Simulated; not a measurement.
# Phonon-limited resistivity of CuAgW in the AlB2 type, part 3 of 4

The plan: relax CuAgW in the AlB2 type, check its phonons, and, if the lattice is stable, compute its Eliashberg function and ρ(T).

DFT LDA, scalar-relativistic, plane waves, PAW; PAW set soft_1.

So far. Step 4 (Tight relaxation): The largest force is now zero by symmetry and the largest stress component 0.0074 GPa, small enough for phonons. Step 5 (Phonons by linear response: q 2×2×2, k 4×4×6): Among the solved wavevectors the lowest mode, translations apart, is 62.3 cm⁻¹, so these are real on this k mesh. The relaxed cell has a = 4.341, c = 2.581 Å (conventional setting).

The structure was built from a prototype and need not be the compound's stable phase.

## Step 6: Electron–phonon run: q 2×2×2, k 4×4×6, scattering 8×8×12

A first run on coarse meshes.

Input file input.yaml:

```yaml
crystal:
  lattice:
    - [4.3411787984, 0.0, 0.0]
    - [-2.1705893992, 3.7595711218, 0.0]
    - [0.0, 0.0, 2.5811103205]
  atoms:
    - { symbol: W, position: [0.0, 0.0, 0.0] }
    - { symbol: Cu, position: [0.3333333333, 0.6666666667, 0.5] }
    - { symbol: Ag, position: [0.6666666667, 0.3333333333, 0.5] }
kpoints:
  mp_grid: { grid: [4, 4, 6] }
hamiltonian:
  xc: lda
  pseudopotentials: { kind: paw, paw: { folder: soft_1 }, xc_functional: pbe }
scf:
  occupations: { method: methfessel_paxton, width: 0.2 }
output:
  eigenvalues: true
phonons:
  method: dfpt
  qmesh: [2, 2, 2]
  temperatures: { t_max: 1000, t_step: 50 }
  qpath:
    path:
      - [[0.0, 0.0, 0.0], [0.5, 0.0, 0.0], [0.33333333, 0.33333333, 0.0], [0.0, 0.0, 0.0], [0.0, 0.0, 0.5], [0.5, 0.0, 0.5], [0.33333333, 0.33333333, 0.5], [0.0, 0.0, 0.5]]
      - [[0.5, 0.0, 0.5], [0.5, 0.0, 0.0]]
      - [[0.33333333, 0.33333333, 0.5], [0.33333333, 0.33333333, 0.0]]
    npoints: 10
  electrical_resistivity:
    mesh: [8, 8, 12]
    temperatures: [20.0, 50.0, 77.0, 100.0, 150.0, 200.0, 300.0, 400.0, 600.0, 800.0]
  superconductivity: { mesh: [8, 8, 12], eliashberg_equations: false }
  electron_occupations: "off"
```

On the command line:

```console
$ dft run input.yaml --threads 4 --pin off --max-ram 12288MiB --backend cpu --events-out ev --progress --plain --runs-dir out
```

Numbers of over 12 decimals in the logs are rounded to 6 here.

The program printed:

```text
[...]
Crystal: 3 atoms, lattice volume = 42.126 Å³
Basis set: ecut = 420 eV, 831 PW (Γ), exchange–correlation on 60×60×36 points (8 copies of the dense FFT grid, shifted against one another)
Bands: 32, of which v1, the nominal top of the filled ones, is band 26 counted from 1 (25 counted from 0)
Symmetry: 12 space group operations
k-points: 16 of 96 (time reversal used)
[...]
SCF iter   1: F=—  HF=-24144.509981 eV  |F-HF|=—  |Δ(HF+E_count)|=         —  Δρ=1.61e-1  dr2=7.72e0  ethr=3.10e-3  ⟨swp⟩=4.0  Hψ=1641  notcnv=0
[...]
SCF iter  10: F=-24142.901462 eV  HF=-24142.901462 eV  |F-HF|=3.64e-12  |Δ(HF+E_count)|=  3.64e-12  S|Δr|=    0.00e0  Δρ=1.57e-7  dr2=3.52e-12  ethr=1.00e-12  ⟨swp⟩=5.7  Hψ=2297  notcnv=0
SCF 1 converged in 10 iterations: F = -24142.901462 eV  dr2 = 3.52e-12
[...]
SCF iter   3: F=-24142.901462 eV  HF=-24142.901462 eV  |F-HF|=1.46e-11  |Δ(HF+E_count)|=    0.00e0  S|Δr|=    0.00e0  Δρ=1.72e-7  dr2=7.54e-12  ethr=1.00e-12  ⟨swp⟩=1.5  Hψ=1149  notcnv=0
SCF 2 converged in 3 iterations: F = -24142.901462 eV  dr2 = 7.54e-12
[...]
SCF iter   1: F=—  HF=-24144.509981 eV  |F-HF|=—  |Δ(HF+E_count)|=         —  Δρ=1.61e-1  dr2=7.72e0  ethr=3.10e-3  ⟨swp⟩=4.0  Hψ=1641  notcnv=0
[...]
SCF iter  10: F=-24142.901462 eV  HF=-24142.901462 eV  |F-HF|=3.64e-12  |Δ(HF+E_count)|=  3.64e-12  S|Δr|=    0.00e0  Δρ=1.58e-7  dr2=3.58e-12  ethr=1.00e-12  ⟨swp⟩=2.0  Hψ=1464  notcnv=0
SCF 3 converged in 10 iterations: F = -24142.901462 eV  dr2 = 3.58e-12
[...]
SCF converged after 10 iterations
[...]
Free energy (F): -24142.901462 eV
[...]
Internal energy: -24142.896553 eV  (E = F + TS)
E sigma→0 (E₀):  -24142.900235 eV
Entropy (-TS):   -0.004909 eV (-1.636 meV/atom)
Fermi energy:    20.472285 eV
[...]
--- Band table (eV; the first three rows and the last of 16) ---
  k-point 0: bands = [... 22 lower, 17.4169, 17.4169, 17.6392, 17.6392, 23.3351, 23.3351, 24.6282, 25.5267, ... 2 higher]
  k-point 1: bands = [... 22 lower, 17.0731, 18.2091, 18.7706, 18.7706, 21.5605, 21.5605, 24.9004, 27.4317, ... 2 higher]
  k-point 2: bands = [... 22 lower, 17.3179, 19.9858, 19.9858, 20.5673, 20.5673, 20.9908, 25.7488, 26.0994, ... 2 higher]
  k-point 15: bands = [... 22 lower, 18.2934, 18.5062, 19.1100, 19.4543, 21.4451, 21.8277, 23.8820, 25.6324, ... 2 higher]
[...]
ASR residual: 4.781e-5 → 0.000e0 eV/Å²; symmetrization residual: 1.776e-7 eV/Å²
  ASR residual per site (eV/Å²): 4.78e-5 2.04e-5 3.94e-5
  Γ frequencies (cm⁻¹): 0.00 0.00 0.00 65.05 121.94 156.04 156.04 234.20 234.20
--- Phonons (arbitrary-q DFPT): 4 irreducible q on the 2×2×2 mesh ---
[...]
interpolated dispersion: 93 rows × 9 modes
[...]
--- Electrical resistivity: potentials and phonons of a 2×2×2 supercell ---
  scattering by harmonic phonons alone, with no dipole-dipole term; scattering by other electrons, impurities, surfaces and spin disorder is left out, and so is spin–orbit coupling
  the resistivity is that of a variational response, whose dependence on the energy is improved iteratively
  at the Fermi level of each mesh (of a tensor a third of its trace):
           mesh   spin    states/(eV spin)  plasma energy (eV)         λ      λ_tr    ħω_log (meV)
         8×8×12                     1.3871              4.8650    0.4696    0.5590          13.868
          4×4×6                     1.1121              4.3024    0.3627    0.3551          14.064
  resistivity on the deck's mesh, µΩ·cm:
     T (K)       trace/3  mesh converged            xx            yy            zz    lowest order   relaxation time
     20.00     7.4635e-2              no     7.9668e-2     7.9668e-2     6.4570e-2       1.7219e-1         7.6687e-2
     50.00      2.0038e0              no      2.2248e0      2.2248e0      1.5616e0        2.5568e0          1.8589e0
     77.00      5.0778e0              no      5.8098e0      5.8098e0      3.6138e0        5.7889e0          4.7536e0
    100.00      7.9442e0              no      9.2066e0      9.2066e0      5.4195e0        8.7043e0          7.4938e0
    150.00      1.4107e1              no      1.6545e1      1.6545e1      9.2306e0        1.4968e1          1.3412e1
    200.00      1.9976e1              no      2.3530e1      2.3530e1      1.2870e1        2.0990e1          1.9051e1
    300.00      3.0944e1              no      3.6518e1      3.6518e1      1.9796e1        3.2381e1          2.9573e1
    400.00      4.1113e1              no      4.8457e1      4.8457e1      2.6425e1        4.3069e1          3.9320e1
    600.00      5.9871e1              no      7.0202e1      7.0202e1      3.9209e1        6.2947e1          5.7262e1
    800.00      7.7424e1              no      9.0359e1      9.0359e1      5.1554e1        8.1587e1          7.3989e1
  mean free path at 20 K (of a tensor a third of its trace): 2714 nm by what each carries, 1356 by the Fermi surface alone
  Hall coefficient in a weak field at 20 K (a third of the trace): 5.218e-11 m³/C (how far it moves between the two finest meshes is not known); by each state's relaxation time: 5.312e-11 m³/C; by a constant relaxation time: 3.408e-11 m³/C
[...]
the resistivity times a path that all electrons share, by the Fermi surface of the deck's mesh alone (a third of the trace): 1.021e-15 Ω·m²
  not converged in the mesh (λ; λ_tr; the resistivity at 20 K by 42.79 %; the resistivity at 50 K by 24.29 %; the resistivity at 77 K by 19.00 %; the resistivity at 100 K by 18.10 %; the resistivity at 150 K by 19.36 %; the resistivity at 200 K by 19.94 %; the resistivity at 300 K by 20.59 %; the resistivity at 400 K by 19.98 %; the resistivity at 600 K by 16.87 %; the resistivity at 800 K by 13.93 %): between neighb [...]
  vibrations of 8 cells: unjudged by the run; compare a larger repeat
  the changes of the potential over all sites missed a rigid shift's by 0.00 % (the site terms' by 0.01 %)
  between the force constants' wavevectors the phonons are obtained by Fourier interpolation alone: phonons.electron_occupations is off
--- Superconductivity: potentials and phonons of a 2×2×2 supercell ---
  pairing by harmonic phonons, in the closed forms alone; spin fluctuations are left out, and so is spin–orbit coupling
           mesh         λ    ħω_log (meV)  μ* declared at (meV)
         8×8×12    0.4696          13.868               16.704
          4×4×6    0.3627          14.064               16.648
  λ by the species' shares of the modes' patterns: W 0.2501, Cu 0.1064, Ag 0.1130
  transition temperature on the deck's mesh (K), isotropic and anisotropic, restricted to the Fermi surface (FSR) and over the full bandwidth (FBW), and the last with the density of states resolved in a narrower window:
        μ*   McMillan   Allen–Dynes      iso. FSR      iso. FBW    aniso. FSR    aniso. FBW  narrow window
      0.08      2.067         2.114             -             -             -             -              -
      0.10      1.507         1.537             -             -             -             -              -
      0.12      1.042         1.062             -             -             -             -              -
      0.13      0.847         0.862             -             -             -             -              -
      0.14      0.675         0.687             -             -             -             -              -
      0.16      0.402         0.408             -             -             -             -              -
      0.20      0.097         0.098             -             -             -             -              -
  not judged without the Eliashberg equations: between neighbouring meshes, the two finest first, λ moves by 22.76 %
  vibrations of 8 cells: unjudged by the run; compare a larger repeat
[...]
```

It took 80 s on 4 threads of Arm Neoverse V1, shared host; peak memory 0.66 GiB; 4.9 min of CPU time.

This step gave:

```
resistivity at 300 K                 : 30.94 μΩ cm, mean of the axes
coupling constant λ                  : 0.4696
density of states at the Fermi level : 1.387 states/eV a spin and cell
log mean phonon energy ħω_log        : 13.87 meV
transport coupling constant λ_tr     : 0.4569, 0.4569, 0.7633 (xx, yy, zz)
Drude plasma energy                  : 3.742, 3.742, 6.557 eV (xx, yy, zz)
resistivity times mean free path     : 11.54, 11.54, 7.562 × 10⁻¹⁶ Ω m² (xx, yy, zz)
second-moment phonon energy ħω₂      : 16.70 meV
```

Some points of the scattering mesh along the symmetry lines, up to three branches each (those of largest λ), at most 39 rows; the frequencies are those of the scattering step, which can differ from the solved and plainly interpolated ones; single rows converge slowly. Mode couplings:

```
   q1    q2      q3  branch  ħω (meV)     λ_q  half width (meV)
 0.25  0.25       0       3      9.42   0.115            0.0445
 0.25  0.25       0       5     13.56   0.107             0.086
 0.25  0.25       0       7     21.93  0.0457            0.0958
    0     0  0.3333       3     13.83   0.342             0.285
    0     0  0.3333       4     18.14  0.0647            0.0928
    0     0  0.3333       5     21.48  0.0311            0.0625
0.375     0     0.5       1      9.57   0.631             0.252
0.375     0     0.5       4     19.68   0.133             0.224
0.375     0     0.5       5     21.23    0.12             0.236
  0.5     0     0.5       1      8.64   0.794             0.258
  0.5     0     0.5       3     19.25   0.175             0.283
  0.5     0     0.5       5        21   0.129             0.247
  0.5     0       0       5     12.67   0.139            0.0975
  0.5     0       0       8     26.14  0.0763             0.227
  0.5     0       0       9     30.58  0.0564              0.23
```

Some states were left unconverged by the eigensolver. By its own test the run is not converged in the mesh. λ = 0.470 and 30.9 μΩ cm at 300 K. The run's own test puts 21 % between its two finest meshes on the component of the resistivity at 300 K that moves most, so it is not converged. By the run's own test λ moves by 23 % between its two finest scattering meshes.

## Step 7: Resistivity: q 3×3×3, k 6×6×9, scattering 8×8×12

The next rung changes the q mesh, which sets the reach of the force constants and couplings; the k mesh of the density and its response; the phonon self-energy between the q points, now taken in.

Edit input.yaml of step 6 so:

```diff
@@ -10,3 +10,3 @@
 kpoints:
-  mp_grid: { grid: [4, 4, 6] }
+  mp_grid: { grid: [6, 6, 9] }
 hamiltonian:
@@ -20,3 +20,3 @@
   method: dfpt
-  qmesh: [2, 2, 2]
+  qmesh: [3, 3, 3]
   temperatures: { t_max: 1000, t_step: 50 }
@@ -31,3 +31,2 @@
     temperatures: [20.0, 50.0, 77.0, 100.0, 150.0, 200.0, 300.0, 400.0, 600.0, 800.0]
-  superconductivity: { mesh: [8, 8, 12], eliashberg_equations: false }
-  electron_occupations: "off"
+  superconductivity: { mesh: [8, 8, 12] }
```

The program printed:

```text
[...]
Crystal: 3 atoms, lattice volume = 42.126 Å³
Basis set: ecut = 420 eV, 831 PW (Γ), exchange–correlation on 60×60×36 points (8 copies of the dense FFT grid, shifted against one another)
Bands: 32, of which v1, the nominal top of the filled ones, is band 26 counted from 1 (25 counted from 0)
Symmetry: 12 space group operations
k-points: 35 of 324 (time reversal used)
[...]
gaps at the Fermi level over the full bandwidth under μ* = 0.1, 0.542 K: 0.122 to 0.521 meV
[...]
not converged in the mesh (λ, the transition temperature): between neighbouring meshes, the two finest first, λ moves by 260.96 % and the anisotropic transition temperature over the full bandwidth at μ* = 0.13 by 383.33 %; converged means that the two finest part by at most 2.00 % and 5.00 %
  vibrations of 27 cells: unjudged by the run; compare a larger repeat
[...]
[key lines of the parts left out:]
SCF converged after 10 iterations
Free energy (F): -24142.900649 eV
Fermi energy:    20.368232 eV
```

Run time: 14 min. Hardware: 4 threads; peak memory 5.8 GiB.

This step gave:

```
zero point energy                                 : 0.08641 eV/cell
highest frequency, solved or plainly interpolated : 267 cm⁻¹
Debye temperature (second moment)                 : 307 K
resistivity at 300 K                              : 30.65 μΩ cm, mean of the axes
coupling constant λ                               : 0.465
density of states at the Fermi level              : 1.321 states/eV a spin and cell
log mean phonon energy ħω_log                     : 14.49 meV
transport coupling constant λ_tr                  : 0.4543, 0.4543, 0.7626 (xx, yy, zz)
Drude plasma energy                               : 3.769, 3.769, 6.55 eV (xx, yy, zz)
resistivity times mean free path                  : 11.79, 11.79, 7.666 × 10⁻¹⁶ Ω m² (xx, yy, zz)
second-moment phonon energy ħω₂                   : 16.45 meV
```

The run reports squared frequencies that differ by up to 36 % between the solve mesh and the fine mesh. Some states were left unconverged by the eigensolver. By its own test the run is not converged in the mesh. λ = 0.465 and 30.6 μΩ cm at 300 K, against 0.470 and 30.9 in the run with q 2×2×2, k 4×4×6, scattering 8×8×12 (-1.0 % and -0.9 %). By the run's own test λ moves by 261 % between its two finest scattering meshes.

## Step 8: Electron–phonon run: scattering mesh 18×18×20

The next rung changes the scattering mesh, which samples the Fermi surface.

Edit input.yaml of step 7 so:

```diff
@@ -29,4 +29,4 @@
   electrical_resistivity:
-    mesh: [8, 8, 12]
+    mesh: [18, 18, 20]
     temperatures: [20.0, 50.0, 77.0, 100.0, 150.0, 200.0, 300.0, 400.0, 600.0, 800.0]
-  superconductivity: { mesh: [8, 8, 12] }
+  superconductivity: { mesh: [18, 18, 20] }
```

The program printed:

```text
[...]
Crystal: 3 atoms, lattice volume = 42.126 Å³
Basis set: ecut = 420 eV, 831 PW (Γ), exchange–correlation on 60×60×36 points (8 copies of the dense FFT grid, shifted against one another)
Bands: 32, of which v1, the nominal top of the filled ones, is band 26 counted from 1 (25 counted from 0)
Symmetry: 12 space group operations
k-points: 35 of 324 (time reversal used)
[...]
0.20      0.138         0.140         0.121         0.126         0.343         0.349          0.348
[...]
converged in the mesh: between neighbouring meshes, the two finest first, λ moves by 0.37 % and the anisotropic transition temperature over the full bandwidth at μ* = 0.13 by 4.91 %; converged means that the two finest part by at most 2.00 % and 5.00 %
  vibrations of 27 cells: unjudged by the run; compare a larger repeat
[...]
[key lines of the parts left out:]
SCF converged after 10 iterations
Free energy (F): -24142.900649 eV
Fermi energy:    20.368232 eV
```

It took 17 min on 4 threads; peak memory 5.8 GiB.

Numbers from this step:

```yaml
resistivity_at_300_k: 29.62 μΩ cm, mean of the axes
coupling_constant_lambda: 0.4825
density_of_states_at_the_fermi_level: 1.392 states/eV a spin and cell
log_mean_phonon_energy_omega_log: 14.55 meV
transport_coupling_constant_lambda_tr: 0.504, 0.504, 0.6622 (xx, yy, zz)
drude_plasma_energy: 4.369, 4.369, 4.779 eV (xx, yy, zz)
resistivity_times_mean_free_path: 9.403, 9.403, 11.68 × 10⁻¹⁶ Ω m² (xx, yy, zz)
second_moment_phonon_energy_omega: 16.54 meV
```

Solved on the 3×3×3 mesh alone; all other wavevectors are interpolated. The phonon branches at the labelled points (cm⁻¹):

```
    point  branch 1  branch 2  branch 3  branch 4  branch 5  branch 6  branch 7  branch 8  branch 9
        Γ         0         0         0        52       124       159       159       239       239
  halfway        45        53        61        96       116       151       152       232       244
        M        65        80        84       100       108       136       172       217       247
  halfway        70        77        84        98       105       120       185       214       246
        K        77        78        88        92       100       106       203       204       246
  halfway        52        56        63       104       114       143       158       230       244
        Γ         0         0         0        52       124       159       159       239       239
  halfway        66        66       118       149       154       154       199       237       237
        A       121       121       128       128       157       194       234       234       267
  halfway       113       117       127       129       161       193       226       237       266
        L       107       111       130       147       163       186       214       240       266
  halfway       108       116       129       156       163       185       209       240       266
        H       109       121       128       163       172       178       202       240       266
  halfway       112       117       126       133       162       192       223       237       266
        A       121       121       128       128       157       194       234       234       267
jump to L       107       111       130       147       163       186       214       240       266
  halfway        95       106       125       132       137       172       200       213       243
        M        65        80        84       100       108       136       172       217       247
jump to H       109       121       128       163       172       178       202       240       266
  halfway       102       105       108       127       145       191       196       206       242
        K        77        78        88        92       100       106       203       204       246
```

The phonon branches as a text plot (rows in cm⁻¹):

```
    261 |                       ******************       *
    250 |    ********          *                      *** *    **
    239 |****        *********************************   ******
    228 |   *       **            ***        **    *
    217 |    ****  *         *       ***   **    ** *****
    206 |        **                     ***        *     ********
    195 |        **         *   *****       *****   *       ***
    184 |       *  *           *     *******     **  *     *
    172 |     **           *  *          *         ** *****  *
    161 |**  *      ******** *  ******************   *   ***
    150 | ***         *     ****      **   *     ***       ** *
    139 |    **     **    *   **     *      *     *** ***
    128 |*     *        ** * *  **********************   *  **
    117 | ***   *  * ***    *   ****** **********    **  *** ***
    106 |   **********     *   *    *********    ************** *
     95 |     *****           *                    **** *    * **
     83 |  *  ******      *  *                        ***     ***
     72 |    *  ***** *                                *
     61 | ******    ***  ** *                           *
     50 |** *        * **  *
     39 | **          *  *
     28 | *           **  *
     17 |*             * *
      6 |*              *
         Γ    M  K      Γ       A     L  H     A|L     M|H      K
```

The run reports squared frequencies that differ by up to 36 % between the solve mesh and the fine mesh. Some states were left unconverged by the eigensolver. By its own test the run is not converged in the mesh. λ = 0.482 and 29.6 μΩ cm at 300 K, against 0.465 and 30.6 in the run with q 3×3×3, k 6×6×9, scattering 8×8×12 (+3.8 % and -3.4 %). The run's own test puts 31 % between its two finest meshes on the component of the resistivity at 300 K that moves most, more than that change.

[end of part 3 of 4]

[Logs are printed without paths, hosts, clocks, repeated set-up lines and the standing remarks that a program may print on its own settings, such as how far it seeks lower states.]

[Hosts, paths, dates, database ids (printed as entryN), source tags and the programs' standing remarks are cut or masked in the printed files.]
